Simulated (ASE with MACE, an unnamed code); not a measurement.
# Site preference of Ag in place of Cu in Σ13 (320)[001] symmetric tilt boundary in Cu with 13 % Al, 10 of 10 solute atoms at the boundaries (76 atoms)

At which site of Σ13 (320)[001] symmetric tilt boundary in Cu with 13 % Al, 10 of 10 solute atoms at the boundaries (76 atoms) does Ag in place of Cu cost least, and what about the site decides it?

Main program and level: unnamed code; Kohn-Sham DFT, PBE, PAW (set soft_2), plane waves.

### 1. The starting structure

The cell holds 76 atoms: 66 Cu and 10 Al. Its edges and angles: a = 7.370 Å, b = 6.894 Å, c = 19.810 Å, α = 90.0°, β = 90.0°, γ = 74.5°. It derives from Cu and Al. Two grains of Cu, mirror images, two boundaries a cell, the joint chosen and relaxed with the MACE-MP-0b2 potential; the cell scaled by Vegard's rule for 10 Al among 76 atoms, 10 of them put at random on the 25 sites nearest the other grain and the rest on the 25 sites farthest from it; atoms relaxed with that potential at fixed cell. Lattice constants are starting values near those of PBE. Regions: lower grain, 42 atoms (37 Cu and 5 Al); upper grain, 34 atoms (29 Cu and 5 Al).

### 2. Single point at the start

The forces at the start show how far the geometry lies from a minimum of this functional.

File input.yaml:

```yaml
crystal:
  lattice:
    - [7.36996, 0.0, 0.0]
    - [1.84249, 6.64319, 0.0]
    - [0.0, 0.0, 19.8096]
  atoms:
    - { symbol: Cu, position: [0.18499, 0.25554, 0.00116] }
    - { symbol: Cu, position: [0.2925, 0.83768, 0.00016] }
    - { symbol: Cu, position: [0.38469, 0.46123, 0.05916] }
    - { symbol: Cu, position: [0.48248, 0.07046, 0.06447] }
    - { symbol: Cu, position: [0.08132, 0.69637, 0.09111] }
    - { symbol: Cu, position: [0.17577, 0.30752, 0.12617] }
    - { symbol: Cu, position: [0.26977, 0.92069, 0.1389] }
    - { symbol: Cu, position: [0.36278, 0.54509, 0.17802] }
    - { symbol: Cu, position: [0.46207, 0.14506, 0.19252] }
    - { symbol: Cu, position: [0.05885, 0.7729, 0.22235] }
    - { symbol: Cu, position: [0.1543, 0.38611, 0.2488] }
    - { symbol: Cu, position: [0.25049, 0.99433, 0.26899] }
    - { symbol: Cu, position: [0.34192, 0.6164, 0.30277] }
    - { symbol: Cu, position: [0.44063, 0.22363, 0.31653] }
    - { symbol: Cu, position: [0.04632, 0.84615, 0.35542] }
    - { symbol: Cu, position: [0.13392, 0.45269, 0.37554] }
    - { symbol: Cu, position: [0.24497, 0.06454, 0.40302] }
    - { symbol: Cu, position: [0.33765, 0.69396, 0.43303] }
    - { symbol: Al, position: [0.44335, 0.29279, 0.43914] }
    - { symbol: Cu, position: [0.0175, 0.92029, 0.49877] }
    - { symbol: Al, position: [0.12034, 0.51985, 0.49856] }
    - { symbol: Cu, position: [0.38532, 0.46224, 0.94234] }
    - { symbol: Cu, position: [0.48274, 0.0699, 0.93597] }
    - { symbol: Cu, position: [0.08185, 0.69629, 0.90827] }
    - { symbol: Cu, position: [0.17814, 0.30308, 0.87688] }
    - { symbol: Cu, position: [0.26987, 0.92073, 0.86041] }
    - { symbol: Cu, position: [0.36426, 0.54582, 0.82347] }
    - { symbol: Cu, position: [0.46386, 0.14624, 0.80736] }
    - { symbol: Cu, position: [0.05746, 0.77519, 0.77653] }
    - { symbol: Cu, position: [0.15533, 0.38414, 0.75622] }
    - { symbol: Cu, position: [0.24669, 0.001, 0.72983] }
    - { symbol: Cu, position: [0.3445, 0.6257, 0.69911] }
    - { symbol: Cu, position: [0.4415, 0.23374, 0.68415] }
    - { symbol: Cu, position: [0.03622, 0.86322, 0.64043] }
    - { symbol: Al, position: [0.13439, 0.46363, 0.63558] }
    - { symbol: Cu, position: [0.24391, 0.08483, 0.59496] }
    - { symbol: Al, position: [0.34393, 0.72045, 0.5657] }
    - { symbol: Cu, position: [0.41323, 0.33005, 0.55914] }
    - { symbol: Cu, position: [0.68731, 0.25476, 0.00036] }
    - { symbol: Cu, position: [0.79143, 0.83013, 0.00029] }
    - { symbol: Al, position: [0.88313, 0.46494, 0.06352] }
    - { symbol: Cu, position: [0.98229, 0.06708, 0.06423] }
    - { symbol: Cu, position: [0.56972, 0.69714, 0.09051] }
    - { symbol: Cu, position: [0.67032, 0.30426, 0.12599] }
    - { symbol: Cu, position: [0.77026, 0.91566, 0.13762] }
    - { symbol: Cu, position: [0.86345, 0.54642, 0.18056] }
    - { symbol: Cu, position: [0.96391, 0.14666, 0.19117] }
    - { symbol: Cu, position: [0.55524, 0.76929, 0.22116] }
    - { symbol: Cu, position: [0.65175, 0.3839, 0.24807] }
    - { symbol: Cu, position: [0.75077, 0.99423, 0.26584] }
    - { symbol: Cu, position: [0.84911, 0.62316, 0.30226] }
    - { symbol: Cu, position: [0.94707, 0.21905, 0.31416] }
    - { symbol: Cu, position: [0.53082, 0.84496, 0.34796] }
    - { symbol: Cu, position: [0.64049, 0.4596, 0.37089] }
    - { symbol: Cu, position: [0.72655, 0.06458, 0.3914] }
    - { symbol: Al, position: [0.80746, 0.71059, 0.42757] }
    - { symbol: Al, position: [0.92733, 0.26482, 0.43515] }
    - { symbol: Cu, position: [0.51896, 0.94649, 0.49644] }
    - { symbol: Cu, position: [0.64086, 0.50775, 0.49964] }
    - { symbol: Al, position: [0.8837, 0.46535, 0.93753] }
    - { symbol: Cu, position: [0.98364, 0.06646, 0.93612] }
    - { symbol: Cu, position: [0.57053, 0.69794, 0.90988] }
    - { symbol: Cu, position: [0.67094, 0.30465, 0.87489] }
    - { symbol: Cu, position: [0.7712, 0.91752, 0.86179] }
    - { symbol: Cu, position: [0.8633, 0.54822, 0.82063] }
    - { symbol: Cu, position: [0.96272, 0.14804, 0.80852] }
    - { symbol: Cu, position: [0.5551, 0.77413, 0.78005] }
    - { symbol: Cu, position: [0.65169, 0.38875, 0.7528] }
    - { symbol: Cu, position: [0.75065, 0.00031, 0.73157] }
    - { symbol: Cu, position: [0.84247, 0.62941, 0.6982] }
    - { symbol: Cu, position: [0.94058, 0.22929, 0.68467] }
    - { symbol: Cu, position: [0.52976, 0.85806, 0.65377] }
    - { symbol: Cu, position: [0.63616, 0.46837, 0.62822] }
    - { symbol: Cu, position: [0.70242, 0.08174, 0.60193] }
    - { symbol: Al, position: [0.80206, 0.72336, 0.57103] }
    - { symbol: Al, position: [0.91733, 0.26419, 0.56233] }
kpoints:
  mp_grid: { grid: [2, 2, 1] }
hamiltonian:
  xc: pbe
scf:
  occupations: { method: fermi_dirac, width: 0.1 }
output:
  forces: true
```

Command:

```sh
dft run input.yaml --threads 6 --pin off --max-ram 102400MiB --backend cuda --events-out ev --progress --plain --runs-dir out
```

Numbers of over 12 decimals in the logs are rounded to 6 here.

The log of the run:

```text
[...]
Pseudopotentials: kind: paw
Pseudopotential: Cu, paw, valence charge 19, recommended cutoff 420 eV (normal), Cu.paw
Pseudopotential: Al, paw, valence charge 3, recommended cutoff 420 eV (normal), Al.paw
[... 5 lines on functional and potentials left out ...]
device memory: the entry about to start is reckoned to put 16.6 GiB on a device that reports 58.7 GiB free
GPU FFT provider: cuFFT
GPU libraries: cuBLAS 13.8.2, cuFFT 12.4.0, cuSOLVER 12.3.4
Crystal: 76 atoms, lattice volume = 969.879 Å³
Basis set: ecut = 420 eV, 18961 PW (Γ), exchange–correlation on 100×96×270 points (8 copies of the dense FFT grid, shifted against one another)
Bands: 718, of which v1, the nominal top of the filled ones, is band 642 counted from 1 (641 counted from 0)
Symmetry: 1 space group operations
Space group: P1 (ITA 1), of the structure as read, at distance tolerance 9.9e-5 Å
k-points: 4
[... 5 lines on functional and potentials left out ...]
Initial density: superposition of atomic densities (neutral atoms: chi_scale 0, normalization atom), corrected by the library's trained network
Initial wavefunctions: pseudopotential atomic-orbital guess
GPU buffer pool allocated for 324000 grid points (all kernels)
GPU transforms: local potential and band sums: pruned to the plane-wave sphere, on 50×48×135
[...]
SCF iter   1: F=—  HF=-442637.335659 eV  |F-HF|=—  |Δ(HF+E_count)|=         —  Δρ=3.75e-3  dr2=8.06e-1  ethr=1.77e-3  ⟨swp⟩=5.0  Hψ=8548  notcnv=0  defer=134
preconditioner: auto → Kerker (q_TF=auto, 2.859 Å⁻¹)  [metal: Δε(μ)=0.049 eV  Ē_g=6.732 eV  σ=0.100 eV  W_gap=0.12  n_scr=378 (ndim 8)  ℏωp=32.8 eV  f_vac=0.001  D(μ)=15.60/eV (n_scr^D=74)]
[...]
SCF iter  11: F=—  HF=-442637.310406 eV  |F-HF|=—  |Δ(HF+E_count)|=   1.07e-7  Δρ=3.09e-6  dr2=2.61e-7  ethr=8.21e-11  ⟨swp⟩=2.0  Hψ=5272  notcnv=0  defer=150
SCF iter  12: F=-442637.310406 eV  HF=-442637.310406 eV  |F-HF|=2.15e-8  |Δ(HF+E_count)|=   1.80e-8  Δρ=1.37e-6  dr2=2.73e-8  ethr=7.79e-12  ⟨swp⟩=3.0  Hψ=7890  notcnv=0
SCF 1 converged in 12 iterations: F = -442637.310406 eV  dr2 = 2.73e-8
[...]
SCF converged after 12 iterations
Free energy (F): -442637.310406 eV
Harris-Foulkes:  -442637.310406 eV  (|F-HF|=2.15e-8)
Internal energy: -442636.744988 eV  (E = F + TS)
E sigma→0 (E₀):  -442637.027697 eV
Entropy (-TS):   -0.565418 eV (-7.440 meV/atom)
Fermi energy:    14.771264 eV
--- Per-component energies (eV) ---
[...]
Σ components = -442637.310406   (vs F -442637.310406, Δ=0.00e0)
--- Forces (eV/Å), atoms counted from 1 ---
  atom   1  Cu     0.02149957    -0.00105075     0.01721794
  atom   2  Cu    -0.04052110     0.04943570     0.00235008
  atom   3  Cu     0.00010635    -0.05533479    -0.00102312
  atom   4  Cu    -0.00427084     0.02582731    -0.01253436
[...]
atom  76  Al     0.02656218     0.11114442     0.12098830
  max |Σ_I F_I| component: 4.58e-5 eV/Å
```

Elapsed: 5.7 s, on 1 × NVIDIA H100 80GB HBM3 with 6 threads of AMD EPYC 7R13 (Zen 3), shared host; peak memory 1.3 GiB; 10 s of CPU time.

That memory is the host's; the program planned 16.6 GiB on the GPU.

The r.m.s. force at the start is 0.052 eV/Å.

### 3. Relaxation

The atoms are relaxed in the fixed cell, aiming at the force tolerance of the input.

File input.yaml:

```yaml
crystal:
  lattice:
    - [7.36996, 0.0, 0.0]
    - [1.84249, 6.64319, 0.0]
    - [0.0, 0.0, 19.8096]
  atoms:
    [... the 76 atom lines of step 2 ...]
kpoints:
  mp_grid: { grid: [2, 2, 1] }
hamiltonian:
  xc: pbe
scf:
  occupations: { method: fermi_dirac, width: 0.1 }
output:
  forces: true
relax:
  f_tol: 0.05
  max_steps: 150
```

The log of the run:

```text
[...]
GPU FFT provider: cuFFT
GPU libraries: cuBLAS 13.8.2, cuFFT 12.4.0, cuSOLVER 12.3.4
Crystal: 76 atoms, lattice volume = 969.879 Å³
Basis set: ecut = 420 eV, 18961 PW (Γ), exchange–correlation on 100×96×270 points (8 copies of the dense FFT grid, shifted against one another)
Bands: 771, of which v1, the nominal top of the filled ones, is band 642 counted from 1 (641 counted from 0)
Symmetry: 1 space group operations
[...]
k-points: 4
[...]
GPU buffer pool allocated for 324000 grid points (all kernels)
[...]
SCF iter   1: F=—  HF=-442637.337636 eV  |F-HF|=—  |Δ(HF+E_count)|=         —  Δρ=3.76e-3  dr2=7.81e-1  ethr=1.77e-3  ⟨swp⟩=5.0  Hψ=10816  notcnv=0  defer=244
[...]
SCF iter   8: F=-442637.310393 eV  HF=-442637.310407 eV  |F-HF|=1.39e-5  |Δ(HF+E_count)|=   4.55e-6  Δρ=1.89e-5  dr2=1.45e-5  ethr=4.87e-9  ⟨swp⟩=3.0  Hψ=8236  notcnv=0
SCF 1 converged in 8 iterations: F = -442637.310393 eV  dr2 = 1.45e-5
[...]
relax step   1: F+E_penalty+E_count = -442637.31039302 eV  Δ(F+E_penalty+E_count) = +0.000e0 eV  max|allowed force component| = 2.607e-1 eV/Å  Δτ_max = 0.0000 Å  (8 SCF iters, dr2 threshold 6.25e-5 eV, accepted)
[...]
relax step   2: F+E_penalty+E_count = -442637.34590793 eV  Δ(F+E_penalty+E_count) = -3.551e-2 eV  max|allowed force component| = 1.300e-1 eV/Å  Δτ_max = 0.0226 Å  (7 SCF iters, dr2 threshold 4.25e-6 eV, accepted)
[...]
relax step   3: F+E_penalty+E_count = -442637.38739128 eV  Δ(F+E_penalty+E_count) = -4.148e-2 eV  max|allowed force component| = 3.122e-2 eV/Å  Δτ_max = 0.0725 Å  (11 SCF iters, accepted)
SCF converged after 11 iterations
Free energy (F): -442637.387391 eV
[...]
Internal energy: -442636.824406 eV  (E = F + TS)
E sigma→0 (E₀):  -442637.105899 eV
Entropy (-TS):   -0.562985 eV (-7.408 meV/atom)
Fermi energy:    14.772680 eV
[...]
--- Forces (eV/Å), atoms counted from 1 ---
  atom   1  Cu    -0.00202229    -0.01038866    -0.00081667
  atom   2  Cu     0.00472066     0.00012914     0.00173193
  atom   3  Cu     0.00112816     0.00336159     0.01460094
  atom   4  Cu     0.00234143    -0.00639735    -0.00431891
  atom   5  Cu     0.00610456    -0.00230468    -0.00521008
  atom   6  Cu    -0.00948444     0.00073553     0.01068233
  atom   7  Cu     0.00314069     0.00176709    -0.00444995
  atom   8  Cu    -0.00008453     0.00165792     0.01747966
  atom   9  Cu    -0.00455497    -0.00321595    -0.00700393
  atom  10  Cu     0.00233225     0.00255081    -0.00632175
  atom  11  Cu     0.00269862    -0.00194237     0.00073667
  atom  12  Cu     0.00484499    -0.00161340    -0.00597198
  atom  13  Cu    -0.01093584    -0.00534546     0.01373709
  atom  14  Cu    -0.00211318     0.00028703    -0.00419987
[...]
atom  75  Al     0.00838475    -0.00474407    -0.00990863
  atom  76  Al     0.00504011     0.01773920    -0.02158828
  max |Σ_I F_I| component: 2.94e-5 eV/Å
--- Relaxed structure (3 steps of the walk, 3 accepted, 0 SCFs on fresh bases) ---
  F+E_penalty+E_count = -442637.38739128 eV   max|allowed force component| = 3.122e-2 eV/Å
  atoms:
    - { symbol: Cu, position: [0.186741, 0.251755, 0.000554762] }
    - { symbol: Cu, position: [0.291088, 0.835706, 0.000255379] }
    - { symbol: Cu, position: [0.387673, 0.452595, 0.058573] }
    - { symbol: Cu, position: [0.484455, 0.063819, 0.064538] }
[...]
- { symbol: Al, position: [0.913662, 0.266174, 0.562413] }
```

The job ended after 9.4 s (1 × NVIDIA H100 80GB HBM3 with 6 threads; peak memory 1.4 GiB; 21 s of CPU time).

That memory is the host's; the program planned 16.9 GiB on the GPU.

The relaxation converged after 3 steps, 0.0770 eV below its start, with a largest force component of 0.031 eV/Å.

[end of part 1 of 4]

[Logs are printed without paths, hosts, clocks, repeated set-up lines and the standing remarks that a program may print on its own settings, such as how far it seeks lower states.]

[Hosts, paths, dates, database ids (printed as entryN), source tags and the programs' standing remarks are cut or masked in the printed files.]
